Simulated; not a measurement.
# SnSe2 (1T monolayer): the gap up the ladder of methods, part 2 of 2

Aim: the gap of SnSe2 (1T monolayer) at several levels of theory on one structure, with the time that each takes.

Density functionals, hybrids and G0W0, plane waves, PAW. Known limits of the many-body steps: not at the basis limit; coarse mesh for a sheet; no spin-orbit coupling.

So far. Step 5 (HSE06 on the 3×3×1 mesh): The gap stands +0.67 eV against PBE. Step 6 (PBE0 on the 3×3×1 mesh): The gap stands +1.34 eV against PBE.

In doubt: masses and optical values from hybrid runs of this build are listed as unsure (step 8), which bears on the screening that GW takes from such a start.

## Step 7: G0W0@PBE, 6×6×1 mesh, 744 empty bands, screening to 90 eV, PAW set soft_1 files

G0W0 replaces the xc potential by the self-energy, built once from these orbitals. Only a window of levels is corrected, while the sums run over the empty bands that the input names. This step takes PAW set soft_1 files.

This step: G0W0 on PBE, plane waves, PAW; PAW set soft_1.

File input.yaml:

```yaml
crystal:
  lattice:
    - [3.8693422625, 0.0, 0.0]
    - [-1.9346711312, 3.3509486952, 0.0]
    - [0.0, 0.0, 29.6]
  atoms:
    - { symbol: Sn, position: [0.0, 0.0, 0.5] }
    - { symbol: Se, position: [0.3333333333, 0.6666666667, 0.553855976] }
    - { symbol: Se, position: [0.6666666667, 0.3333333333, 0.446144024] }
  periodic: [true, true, false]
kpoints:
  mp_grid: { grid: [6, 6, 1] }
hamiltonian:
  xc: pbe
  pseudopotentials: { kind: paw, paw: { folder: soft_1 } }
scf:
  occupations: { method: fixed }
  convergence: { dr2_threshold: 1.0e-10 }
gw:
  n_empty_bands: 744
  ecut_chi: 90.0
  qp_bands: [v2, c2]
  qp_kpoints: band_edges
  screening: { model: contour_deformation }
```

On the command line:

```bash
> dft run input.yaml --threads 4 --pin off --max-ram 17510MiB --backend cpu --events-out ev --progress --plain --runs-dir out
```

Numbers of over 12 decimals in the logs are rounded to 6 here.

Output:

```text
[...]
Crystal: 3 atoms, lattice volume = 383.793 Å³
Basis set: ecut = 420 eV, 7587 PW (Γ)
Bands: 28, of which v1, the nominal top of the filled ones, is band 23 counted from 1 (22 counted from 0)
Symmetry: 12 space group operations
[...]
k-points: 7 of 36
[...]
1    25     -2.2295    -7.8081    -3.6912   -11.9048  0.7610    -1.8208    -1.8240  root
[...]
6    22     -6.8238   -16.7904     1.9503   -14.2172  0.6869    -7.4692    -7.4467  root
     6    23     -6.8238   -16.7904     1.9503   -14.2172  0.6869    -7.4692    -7.4467  root
     6    24     -4.2367   -11.1257    -3.0931   -14.6799  0.7220    -3.7676    -3.7757  root
     6    25     -0.7721    -7.8993    -4.0266   -12.3728  0.7314    -0.3146    -0.3253  root
[key lines of the parts left out:]
SCF converged after 10 iterations
Free energy (F): -16963.472259 eV
Fermi energy:    -6.053717 eV
```

Elapsed: 9.3 min, on 4 threads of Arm Neoverse V1, shared host; peak memory 5.9 GiB.

Numbers from this step:

```
bands summed                                 : 767
plane waves in the screening matrix          : 687
G0W0 gap on the mesh                         : 1.735 eV
k of the valence top                         : 0, 0.1667, 0
k of the conduction bottom                   : 0, -0.5, 0
starting gap on the mesh                     : 0.7977 eV
least direct G0W0 gap on the computed points : 2.059 eV
```

The gap on the mesh goes from 0.80 eV to 1.73 eV, a correction of +0.94 eV. Between the two edge states, bare exchange in place of the xc potential would open the gap by 5.09 eV, and correlation takes back 4.15 eV.

## Step 8: G0W0@HSE06, 6×6×1 mesh, 345 empty bands, screening to 54 eV, PAW set soft_1 files

One-shot GW remembers its start. Another functional's orbitals and levels show by how much. Bands and cutoff are not those of the step before, so part of the change comes from them.

This step: G0W0 on HSE06, plane waves, PAW; PAW set soft_1.

input.yaml, as its differences from that of step 7:

```diff
@@ -13,3 +13,3 @@
 hamiltonian:
-  xc: pbe
+  xc: hse06
   pseudopotentials: { kind: paw, paw: { folder: soft_1 } }
@@ -17,6 +17,5 @@
   occupations: { method: fixed }
-  convergence: { dr2_threshold: 1.0e-10 }
 gw:
-  n_empty_bands: 744
-  ecut_chi: 90.0
+  n_empty_bands: 345
+  ecut_chi: 54.0
   qp_bands: [v2, c2]
```

Output:

```text
[...]
Crystal: 3 atoms, lattice volume = 383.793 Å³
Basis set: ecut = 420 eV, 7587 PW (Γ)
Bands: 28, of which v1, the nominal top of the filled ones, is band 23 counted from 1 (22 counted from 0)
Symmetry: 12 space group operations
[...]
k-points: 7 of 36
[...]
SCF iter   6: F=-16963.474987 eV  HF=-16963.474979 eV  |F-HF|=8.35e-6  |Δ(HF+E_count)|=   4.91e-5  Δρ=7.22e-5  dr2=1.20e-5  ethr=9.30e-7  ⟨swp⟩=3.6  Hψ=478  notcnv=0  defer=1
[...]
1    24     -3.6839   -11.5192    -2.7575   -15.0005  0.7721    -2.9488    -2.9600  root
     1    25     -1.9362    -7.4784    -3.3014   -11.2512  0.7912    -1.4616    -1.4647  root
[...]
6    22     -7.4667   -16.8173     1.8915   -14.8046  0.7409    -7.5884    -7.5880  root
     6    23     -7.4667   -16.8173     1.8915   -14.8046  0.7409    -7.5884    -7.5880  root
     6    24     -4.0415   -10.7906    -2.7595   -14.2472  0.7705    -3.3336    -3.3445  root
     6    25     -0.3907    -7.5356    -3.5358   -11.5736  0.7899     0.1176     0.1115  root
[key lines of the parts left out:]
Free energy (F): -16970.565583 eV
Fermi energy:    -6.596419 eV
```

Wall time 7.7 min (4 threads); peak memory 5.6 GiB; 29 min of CPU time.

This step gave:

```
bands summed                                 : 368
plane waves in the screening matrix          : 341
G0W0 gap on the mesh                         : 2.121 eV
k of the valence top                         : 0, 0.1667, 0
k of the conduction bottom                   : 0, -0.5, 0
starting gap on the mesh                     : 1.427 eV
least direct G0W0 gap on the computed points : 2.484 eV
```

Against the run with 6×6×1 mesh, 744 empty bands, screening to 90 eV, PAW set soft_1 files on PBE, the gap moves by +0.39 eV, while the start moved by +0.63 eV.

## Step 9: The ladder

Times are wall times on 4 threads of Arm Neoverse V1, shared host, good to a factor of about two. G0W0 rows are gaps on the mesh, lowered by the amount that the mesh misses the start's edges, a rough step that assumes the same correction there, and left as they are where G0W0 moved an edge. Each GW time includes its own self-consistent start, and the row with a band path holds that path's cost.

| level | mesh | empty bands, cutoff | gap (eV) | least direct gap (eV) | time |
| --- | --- | --- | --- | --- | --- |
| PBE | 6×6×1 | - | 0.79 | 1.10 | 3.4 s |
| PBE+SOC | 9×9×1 | - | 0.76 | 1.08 | 43 s |
| r2SCAN | 9×9×1 | - | 1.07 | 1.38 | 7 s |
| HSE06 | 3×3×1 | - | 1.46 | 1.80 | 42 s |
| PBE0 | 3×3×1 | - | 2.13 | 2.52 | 43 s |
| G0W0@PBE | 6×6×1 | 744, 90 eV | 1.73 | - | 9.3 min |
| G0W0@HSE06 | 6×6×1 | 345, 54 eV | 2.12 | - | 7.7 min |

## Step 10: Results

```yaml
pbe: 0.79 eV
pbe_soc: 0.76 eV
r2scan: 1.07 eV
hse06: 1.46 eV
pbe0: 2.13 eV
g0w0_pbe: 1.73 eV (767 bands)
g0w0_hse06: 2.12 eV (368 bands)
how_g0w0_is_read: gap on the mesh, lowered by the amount that the mesh misses the start's edges, a rough step that assumes the same correction there
known_limits: not at the basis limit; coarse mesh for a sheet; no spin-orbit coupling
```

What this shows: No functional comes within 0.25 eV of G0W0@PBE. Of the functionals, HSE06 lies nearest G0W0@PBE (−0.27 eV), at 0.075 times its time. The G0W0 values span 0.39 eV over their starting points, which themselves span 0.64 eV; the highest and lowest are at different counts of bands, so the spread is not like for like. PBE0 lies 0.67 eV above HSE06, from the long-range exchange that HSE06 screens away. Spin-orbit coupling changes the PBE gap by −0.03 eV; only rows marked SOC hold it. The G0W0 rows differ in bands and cutoff, so their differences hold a basis part of either sign. Bands and cutoff are finite, so the gap is not at the basis limit. The miss can reach some tenths of an eV and take either sign; the mesh is an error of its own. The mesh in the plane is coarse for a sheet; gap and any exciton binding can still move on denser ones.

[Paths, hosts, dates, memory and timing lines, banners, echoed tables and standing remarks are left out of the program output.]

[Logs are printed without paths, hosts, clocks, repeated set-up lines and the standing remarks that a program may print on its own settings, such as how far it seeks lower states.]

[Runs of the session that timed out or met a known fault of the program may be left out.]

[Cells called generated may have been cut or substituted from an entry of the Crystallography Open Database or the Materials Project.]

[Hosts, paths, dates, database ids (printed as entryN), source tags and the programs' standing remarks are cut or masked in the printed files.]
